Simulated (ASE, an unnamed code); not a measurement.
# How settings change the result for 1/2<111> screw dislocation dipole in a Li-W solid solution (120 atoms), part 2 of 2

Aim: see how far forces, energy and pressure of 1/2<111> screw dislocation dipole in a Li-W solid solution (120 atoms) move when the settings change, and what each change costs. A setting counts as converged where the r.m.s. difference of forces stays under 1 % of the r.m.s. force.

unnamed code; Kohn-Sham DFT, PBE, PAW (set soft_2), plane waves.

The cell: 90 Li and 30 W. The cell is under 6 Å thick along one periodic direction. The host structure and its lattice constant were typed by rule, without a check against the phase diagram. Spin–orbit coupling is left out.

So far. Step 3 (Support functions low): Forces differ from the reference by 0.34 meV/Å r.m.s., 0.048 % of their size, well within a tolerance of 1 %; the energy by -0.35 meV/atom.

### Step 4. Γ point alone

Γ alone is the cheapest sampling; it is sound only if the cell is large enough.

This step: Kohn-Sham DFT, PBE, PAW (set soft_2), plane waves (unnamed code).

Input file input.yaml:

```yaml
crystal:
  lattice:
    - [33.53449, 0.0, 0.0]
    - [0.0, 24.20144, -1.48205]
    - [0.0, 0.0, 2.96406]
  atoms:
    [... the 120 atom lines of step 2 ...]
kpoints:
  mp_grid: { grid: [1, 1, 1] }
hamiltonian:
  xc: pbe
scf:
  occupations: { method: methfessel_paxton, width: 0.15 }
output:
  forces: true
  stress: true
  populations: true
  dos:
    method: { smearing: { sigma: 0.08 } }
    de: 0.1
    projected: { site_lists: { Li: [Li], W: [W] } }
  eigenvalues: true
```

Run with:

```sh
$ dft run input.yaml --threads 4 --pin off --max-ram 8192MiB --backend cpu --events-out ev --progress --plain --runs-dir out
```

Numbers of over 12 decimals in the logs are rounded to 6 here.

Output:

```text
[...]
Crystal: 120 atoms, lattice volume = 2405.581 Å³
Basis set: ecut = 420 eV, 46665 PW (Γ), exchange–correlation on 450×360×40 points (8 copies of the dense FFT grid, shifted against one another)
Bands: 465, of which v1, the nominal top of the filled ones, is band 345 counted from 1 (344 counted from 0)
Symmetry: 1 space group operations
[...]
k-points: 1
[...]
SCF iter   1: F=—  HF=-330041.620253 eV  |F-HF|=—  |Δ(HF+E_count)|=         —  Δρ=4.82e-2  dr2=1.93e2  ethr=1.77e-3  ⟨swp⟩=6.0  Hψ=1742  notcnv=0
[...]
SCF iter  12: F=-330030.362956 eV  HF=-330030.362956 eV  |F-HF|=2.74e-8  |Δ(HF+E_count)|=   1.06e-8  S|Δr|=    0.00e0  Δρ=5.52e-7  dr2=3.31e-8  ethr=1.45e-11  ⟨swp⟩=10.0  Hψ=2031  notcnv=0
SCF 1 converged in 12 iterations: F = -330030.362956 eV  dr2 = 3.31e-8
[...]
SCF converged after 12 iterations
[...]
Free energy (F): -330030.362956 eV
[...]
Internal energy: -330030.361133 eV  (E = F + TS)
E sigma→0 (E₀):  -330030.362500 eV
Entropy (-TS):   -0.001823 eV (-0.015 meV/atom)
Fermi energy:    4.125235 eV
[...]
--- Forces (eV/Å), atoms counted from 1 ---
  atom   1  Li    -0.05829754    -0.11552585    -0.03348050
  atom   2  Li    -0.02444130    -0.02313547     0.00896095
  atom   3  Li    -0.08472710    -0.05548968     0.00169883
  atom   4  Li     0.07257075    -0.00961097     0.01373391
  atom   5  Li    -0.06367678    -0.01109733    -0.01491454
  atom   6  W     -0.08616978    -0.22149516     1.51008545
  atom   7  W     -0.74743037     0.71275631    -0.11924193
  atom   8  W      0.83403853     0.14648150     1.49004882
  atom   9  W     -1.10843704    -0.07720578    -1.49111004
  atom  10  Li     0.26040293    -0.22948493    -0.00046456
  atom  11  Li    -0.05065992     0.02391705     0.00701855
  atom  12  Li    -0.04956022    -0.00670493     0.01706196
  atom  13  Li     0.04342374    -0.14782087    -0.00463853
  atom  14  W     -0.03674622    -0.45261414    -0.97832600
[...]
atom 119  W     -0.15228958     0.11205522     0.01792476
  atom 120  Li    -0.01487110    -0.17138423     0.02578672
  max |Σ_I F_I| component: 8.03e-5 eV/Å
--- Stress (GPa, compression-positive) ---
        1.817845       0.341646      -0.117343
        0.341646       1.721536      -0.797819
       -0.117343      -0.797819     -42.771391
  P = ⅓ Tr σ = -13.0773 GPa (-130.773 kbar)
--- Band table (eV) ---
[...]
--- Löwdin populations: 120 sites ---
  site symbol       q [e]
     0     Li      3.0089
     1     Li      2.9310
     2     Li      2.9299
[...]
119     Li      2.9035
  spilling = 0.010357 (of n_electrons = 690.000000)
```

It took 22 s on 4 threads of Intel Xeon 6975P-C (Granite Rapids), shared host; peak memory 3.4 GiB; 85 s of CPU time.

Forces differ from the reference by 578 meV/Å r.m.s., 83 % of their size, far over a tolerance of 1 %; the energy by -1127 meV/atom and the pressure by -2.8 GPa. The setting is coarser than the default on purpose.

### Step 5. Support functions medium

The level medium is asked for. Here it resolves to the same grid and radius as in the run with support functions low, so the basis is not new.

This step: Kohn-Sham DFT, PBE, PAW (set soft_2), localised support functions (medium) (unnamed code).

input.yaml, the sections that differ from step 4:

```yaml
kpoints:
  mp_grid: { grid: [1, 1, 7] }
scf:
  occupations: { method: methfessel_paxton, width: 0.15 }
  eigensolver: { kind: { support_functions: { accuracy: medium } } }
  max_iter: 150
output:
  forces: true
  stress: true
# crystal, hamiltonian: as in step 4
```

Output:

```text
[...]
Crystal: 120 atoms, lattice volume = 2405.581 Å³
Basis set: ecut = 420 eV, 46665 PW (Γ), exchange–correlation on 450×360×48 points (8 copies of the dense FFT grid, shifted against one another)
Bands: 414, of which v1, the nominal top of the filled ones, is band 345 counted from 1 (344 counted from 0)
Symmetry: 1 space group operations
k-points: 4 of 7 (time reversal used)
[...]
Eigensolver: Support functions (medium, 144×108×18 points, laid for a spacing of at most 0.237286 Å, radius 4.061233 Å, 1 species' potentials softened for the grid, 1 wholly corrected for its errors in the mean over positions, 2 with the egg-box correction, energy correction by stochastic trace)
[...]
SCF iter   1: F=—  HF=-330010.588555 eV  |F-HF|=—  |Δ(HF+E_count)|=         —  Δρ=9.52e-2  dr2=2.44e3  ethr=1.00e-1
[...]
SCF iter  11: F=-329895.151971 eV  HF=-329895.151971 eV  |F-HF|=4.12e-7  |Δ(HF+E_count)|=   1.96e-3  S|Δr|=    0.00e0  Δρ=3.16e-6  dr2=6.99e-7  ethr=7.02e-10
SCF 1 converged in 11 iterations: F = -329895.172823 eV  dr2 = 6.99e-7
[...]
SCF converged after 11 iterations
[...]
Free energy (F): -329895.172823 eV
[...]
Internal energy: -329895.165777 eV  (E = F + TS)
E sigma→0 (E₀):  -329895.171062 eV
Entropy (-TS):   -0.007047 eV (-0.059 meV/atom)
Fermi energy:    4.734448 eV
[...]
--- Forces (eV/Å), atoms counted from 1 ---
  atom   1  Li    -0.23273845     0.24503436    -0.12548284
  atom   2  Li     0.41358787    -0.12205820    -0.06661410
  atom   3  Li    -0.05923319    -0.04398357     0.00487562
  atom   4  Li     0.01653876    -0.04064116     0.02088291
  atom   5  Li    -0.02502539     0.01550999    -0.02516707
  atom   6  W      0.57560215     0.51745759     0.60538771
  atom   7  W     -2.79392037     1.59783516    -0.13082039
  atom   8  W      1.34104030     1.77066698     0.52870655
  atom   9  W     -1.48189069     1.46440312    -0.54887669
  atom  10  Li    -0.09467807     0.42242086     0.05220538
  atom  11  Li     0.04564559     0.05348319     0.01546901
  atom  12  Li     0.15868010     0.28163892     0.08683765
  atom  13  Li    -0.02780438     0.42946146    -0.01404347
  atom  14  W      0.93269004    -1.99266904    -0.34692340
[...]
atom 119  W     -0.05590009     0.11369202     0.00269934
  atom 120  Li     0.15163422     0.30689420     0.11076248
  max |Σ_I F_I| component: 4.81e-3 eV/Å
--- Stress (GPa, compression-positive) ---
       -7.558392       1.195337      -0.032178
        1.195328      -7.144515      -0.292259
       -0.032203      -0.292259     -16.246675
  P = ⅓ Tr σ = -10.3165 GPa (-103.165 kbar)
--- Band table (eV) ---
[...]
```

The job ended after 2.1 min (4 threads; peak memory 4.5 GiB; 8.2 min of CPU time).

Keys that differ from the reference: support_functions.accuracy = "medium" and scf.max_iter = 150.

Forces differ from the reference by 0.29 meV/Å r.m.s., 0.042 % of their size, well within a tolerance of 1 %; the energy by -0.35 meV/atom.

### Step 6. All settings compared

Each row is set against the plane-wave reference (Kohn-Sham DFT, PBE, PAW (set soft_2), plane waves; r.m.s. force component 0.696 eV/Å). Energies are set beside the reference only for runs with its functional, potentials and electron count. Times are for 4 threads of Intel Xeon 6975P-C (Granite Rapids), shared host. The reference's time includes the DOS, ELF and grids, which some other runs skip.

| run | Δ force, r.m.s. (meV/Å) | share of r.m.s. force (%) | Δ energy (meV/atom) | Δ pressure (GPa) | cycles | time | host memory (GiB) |
| --- | --- | --- | --- | --- | --- | --- | --- |
| reference | - | - | - | - | 11 | 3.1 min | 6.7 |
| support functions low | 0.335 | 0.0481 | -0.350 | 0.0023 | 10 | 1.9 min | 4.5 |
| Γ point alone | 578 | 83.0 | -1127 | -2.76 | 12 | 22 s | 3.4 |
| support functions medium | 0.289 | 0.0415 | -0.351 | 0.0022 | 11 | 2.1 min | 4.5 |

### Step 7. The reference in detail

With the settings judged, the reference run is read for its physics.

Length of the force by element:

| element | coordination | atoms | mean length of the force (eV/Å) | spread | least | most |
| --- | --- | --- | --- | --- | --- | --- |
| Li | all | 90 | 0.316 | 0.159 | 0.0179 | 0.551 |
| W | all | 30 | 2.06 | 1.10 | 0.0802 | 3.56 |

States in the cell by windows of 1 eV, zero at the Fermi level; the larger projections on atomic orbitals stand beside the total:

| from (eV) | to (eV) | total | W d | Li s | W s |
| --- | --- | --- | --- | --- | --- |
| -18 | -7 | 0.0 | 0.0 | 0.0 | 0.0 |
| -7 | -6 | 0.8 | 0.0 | 0.1 | 0.7 |
| -6 | -5 | 4.2 | 0.2 | 1.0 | 2.9 |
| -5 | -4 | 11.0 | 1.2 | 3.2 | 6.6 |
| -4 | -3 | 18.5 | 4.8 | 5.3 | 8.1 |
| -3 | -2 | 44.9 | 20.3 | 17.1 | 6.7 |
| -2 | -1 | 95.7 | 63.2 | 25.3 | 4.0 |
| -1 | 0 | 96.8 | 63.4 | 19.3 | 4.5 |
| 0 | 1 | 85.3 | 47.5 | 15.1 | 2.6 |
| 1 | 2 | 69.0 | 41.2 | 10.2 | 2.1 |

The stored curve holds about 272 of the 690 electrons; the rest, give or take the few that broadening carries across the Fermi level, lie in deeper levels below its range.

The levels nearest the highest filled one (over half full), pooled over k-points and spins:

| level less the highest filled one (eV) | occupation |
| --- | --- |
| -0.0164 | 1.23 |
| -0.0144 | 1.21 |
| -0.0101 | 1.16 |
| -0.0098 | 1.16 |
| -0.0023 | 1.08 |
| 0 | 1.05 |
| 0.0127 | 0.908 |
| 0.0217 | 0.808 |
| 0.0236 | 0.788 |
| 0.0237 | 0.786 |
| 0.0271 | 0.749 |
| 0.0317 | 0.699 |

Valence density in the ab plane at fractional z = 0.442, with atoms of Li and W within 0.2 Å of it. It is the smooth field of the valence electrons, not physical close to the nuclei.

Values in e/Å³, 13 rows by 16 columns, each cell a mean:
```
0.0 0.1 0.5 0.1 0.1 0.0 0.1 0.2 0.4 0.2 0.3 0.3 0.2 0.1 0.1 0.1
0.0 0.1 0.1 0.1 0.1 0.0 1.2 0.5 0.2 0.4 0.2 0.2 0.4 0.1 0.6 1.1
0.1 0.4 3.2 1.1 0.1 0.1 0.1 0.1 0.1 0.1 0.7 0.4 0.1 0.1 0.1 0.1
0.1 0.1 0.2 0.2 0.2 0.2 1.4 0.7 0.1 0.3 0.1 0.1 0.1 0.1 0.2 0.4
0.1 0.0 0.1 0.1 0.1 0.3 0.5 0.3 0.2 0.1 0.1 0.0 0.1 0.2 0.1 0.1
0.1 0.2 0.1 0.1 0.1 1.3 0.1 0.2 0.3 0.1 0.1 0.0 0.1 0.9 0.2 0.1
1.4 3.2 0.3 0.1 0.1 0.1 0.1 0.1 0.1 1.2 0.1 0.0 0.1 0.1 0.1 0.1
0.2 0.1 0.1 0.1 0.1 0.1 0.1 0.1 0.4 0.1 0.1 0.1 0.2 1.1 0.5 0.1
0.0 0.0 0.1 0.3 0.4 0.1 0.1 0.1 0.1 0.1 0.0 0.1 0.7 0.2 0.3 0.3
0.2 0.1 0.2 0.6 0.6 0.0 0.1 0.2 0.3 0.1 0.1 0.1 1.0 0.1 0.3 0.5
1.0 0.3 1.7 0.6 0.1 0.1 0.1 1.4 2.6 0.2 0.1 0.1 0.0 0.0 0.1 0.4
0.2 0.3 0.1 0.1 0.1 0.0 0.4 0.2 0.1 0.1 0.0 0.1 0.1 0.1 0.3 0.5
0.1 0.1 0.9 0.1 0.0 0.1 0.1 0.3 0.5 0.1 0.6 0.4 0.1 0.1 0.1 0.1
```
Columns run along a (16.0 Å, from fractional 0.26 to 0.74 of the cell), rows up along b (24.2 Å). Atoms in or near the plane, at fractional coordinates: Li at (0.58, 0.00), Li at (0.62, 0.30), Li at (0.33, 0.00), Li at (0.37, 0.30), Li at (0.54, 0.50), Li at (0.71, 0.90), Li at (0.42, 0.60), W at (0.29, 0.50), Li at (0.46, 0.90), W at (0.33, 0.80).

Electrostatic potential energy in the ab plane at fractional z = 0.442, with atoms of Li and W within 0.2 Å of it. With pseudopotentials it is smooth inside the atoms' cores, unlike the true potential.

Ten even steps from '0' (-29 eV) to '9' (8 eV), each cell a mean:
```
99998621126999888999999999999755799999999999
99999999999999999977899999999999999999999877
99999999999999999731379999989999999999998412
99999999999999999999999999998766799999999989
99999852258998656799999999984000048999889999
99999987789999877899999999997533479999999999
99877899999999998421248999889999999999986322
99766789999999997200027998778999999999985212
99999998899999999988899999999999999999889999
99999851158999888999999999999877899985126999
99999988889999999999999999888999999998889999
99999999999999999853479861000489998899999999
99999999999999999865689973112589999899999999
99999987789999999999998889999999999998889999
89999852269999878899985468999999999997668999
99999999999999999999999999999999999999999999
99999999998789999854589999999999851268999999
99999999999999999987889999999999987789999999
89999975579999999999852236898533479999999998
89999974468999999999841126897311269999999997
99999999999999999998899999999998999999999999
99877899998889999842379999889999986689998645
99999998899999999998899999999999999999999988
99998510015999888999999899999643689999999999
```
Columns run along a (16.0 Å, from fractional 0.00 to 0.48 of the cell; values clipped at the 3rd and 97th percentile), rows up along b (24.2 Å). Atoms in or near the plane, at fractional coordinates: Li at (0.33, 0.00), Li at (0.37, 0.30), W at (0.08, 0.00), Li at (0.42, 0.60), Li at (0.21, 0.50), W at (0.29, 0.50), Li at (0.08, 0.40), Li at (0.46, 0.90), W at (0.33, 0.80), W at (0.21, 0.70), Li at (0.08, 0.60), Li at (0.21, 0.90), Li at (0.08, 0.80).

Within 0.4 eV of the Fermi level the largest share is W d (73 % of the projected weight).

### Step 8. Local order

These statistics describe the geometry on which the runs were made.

Density 4.24 g/cm³, 20.05 Å³ an atom.

Pair distribution functions g(r), in bins of 0.2 Å:

| r (Å) | total | Li-Li | Li-W | W-W |
| --- | --- | --- | --- | --- |
| 2.70 | 0.03 | 0.03 | 0.05 | 0.00 |
| 2.90 | 5.83 | 6.41 | 4.16 | 10.92 |
| 3.10 | 1.39 | 1.43 | 1.18 | 2.26 |
| 3.30 | 1.62 | 1.64 | 1.53 | 1.93 |
| 3.50 | 2.25 | 2.34 | 2.12 | 2.29 |
| 3.70 | 0.14 | 0.12 | 0.19 | 0.00 |
| 3.90 | 0.04 | 0.01 | 0.10 | 0.00 |
| 4.10 | 0.01 | 0.01 | 0.00 | 0.00 |
| 4.30 | 0.03 | 0.00 | 0.08 | 0.00 |
| 4.50 | 0.08 | 0.07 | 0.09 | 0.10 |
| 4.70 | 0.81 | 0.79 | 0.84 | 0.76 |
| 4.90 | 2.93 | 2.96 | 2.95 | 2.60 |
| 5.10 | 0.26 | 0.27 | 0.20 | 0.58 |
| 5.30 | 0.15 | 0.12 | 0.19 | 0.15 |
| 5.50 | 1.31 | 1.37 | 1.18 | 1.54 |
| 5.70 | 3.78 | 3.71 | 3.99 | 3.08 |
| 5.90 | 2.01 | 2.13 | 1.63 | 3.17 |
| 6.10 | 0.39 | 0.40 | 0.39 | 0.40 |
| 6.30 | 0.09 | 0.07 | 0.14 | 0.05 |
| 6.50 | 0.11 | 0.11 | 0.09 | 0.20 |
| 6.70 | 0.34 | 0.33 | 0.39 | 0.19 |
| 6.90 | 0.45 | 0.44 | 0.49 | 0.31 |
| 7.10 | 0.32 | 0.32 | 0.30 | 0.42 |
| 7.30 | 0.88 | 0.83 | 0.92 | 1.07 |
| 7.50 | 3.17 | 3.21 | 3.19 | 2.62 |
| 7.70 | 1.84 | 1.86 | 1.80 | 1.91 |
| 7.90 | 0.54 | 0.50 | 0.57 | 0.68 |

The surroundings of W25, picked at random, nearest first, numbered as they follow in the input and with coordinates relative to it.

| atom | x | y | z | distance (Å) | Fx | Fy | Fz (eV/Å) |
| --- | --- | --- | --- | --- | --- | --- | --- |
| W25 | 0.00 | 0.00 | 0.00 | 0.00 | 0.06 | 0.09 | -0.02 |
| Li47 | 1.41 | 2.40 | -0.84 | 2.91 | -0.30 | -0.26 | -0.10 |
| Li26 | 2.75 | -0.02 | 0.98 | 2.92 | -0.39 | -0.07 | 0.09 |
| Li29 | -1.40 | -2.44 | 0.84 | 2.93 | 0.38 | 0.02 | 0.14 |
| W25 | 0.00 | 0.00 | -2.96 | 2.96 | 0.06 | 0.09 | -0.02 |
| W25 | 0.00 | 0.00 | 2.96 | 2.96 | 0.06 | 0.09 | -0.02 |
| Li50 | -2.79 | -0.01 | -1.02 | 2.97 | 0.05 | 0.02 | -0.01 |
| Li46 | -1.41 | 2.41 | 1.11 | 3.01 | 0.22 | -0.33 | 0.09 |
| Li30 | 1.40 | -2.44 | -1.10 | 3.02 | -0.36 | 0.08 | -0.17 |
| Li46 | -1.41 | 2.41 | -1.86 | 3.36 | 0.22 | -0.33 | 0.09 |
| Li30 | 1.40 | -2.44 | 1.87 | 3.37 | -0.36 | 0.08 | -0.17 |
| Li26 | 2.75 | -0.02 | -1.98 | 3.39 | -0.39 | -0.07 | 0.09 |
| Li50 | -2.79 | -0.01 | 1.94 | 3.40 | 0.05 | 0.02 | -0.01 |
| Li47 | 1.41 | 2.40 | 2.13 | 3.51 | -0.30 | -0.26 | -0.10 |
| Li29 | -1.40 | -2.44 | -2.13 | 3.52 | 0.38 | 0.02 | 0.14 |

### Step 9. Summary of results

```json
{
  "free energy per atom": "-2749.1261 eV/atom",
  "density": "4.238 g/cm³",
  "pressure": "-10.32 GPa",
  "r.m.s. force component": "0.6962 eV/Å",
  "wall time of the 4 DFT runs": "7.5 min"
}
```

In words: No finished run tests a higher cutoff or a denser k-mesh on its own, so convergence there is open, and in a cell without a clear gap sampling can be the largest error. Of the numerical variants, support functions medium (0.042 %) and support functions low (0.048 %) stay within 1 % of the reference; Γ point alone (83 %) lies over 1 %. Differences between support functions and plane waves include what basis error the plane-wave run still has.

44 levels are partly filled, by over 2 % (on the run's k-points), as in a metal.

Caveats: The geometry was built by rule, was displaced at random and isn't relaxed at this level: its force components are 0.70 eV/Å r.m.s. The stress is far from hydrostatic: its diagonal is -7.6, -7.1, -16.2 GPa, compression counted positive. The pressure of -10 GPa means that a free cell would contract at this level.

[Logs are printed without paths, hosts, clocks, repeated set-up lines and the standing remarks that a program may print on its own settings, such as how far it seeks lower states.]

[Hosts, paths, dates, database ids (printed as entryN), source tags and the programs' standing remarks are cut or masked in the printed files.]
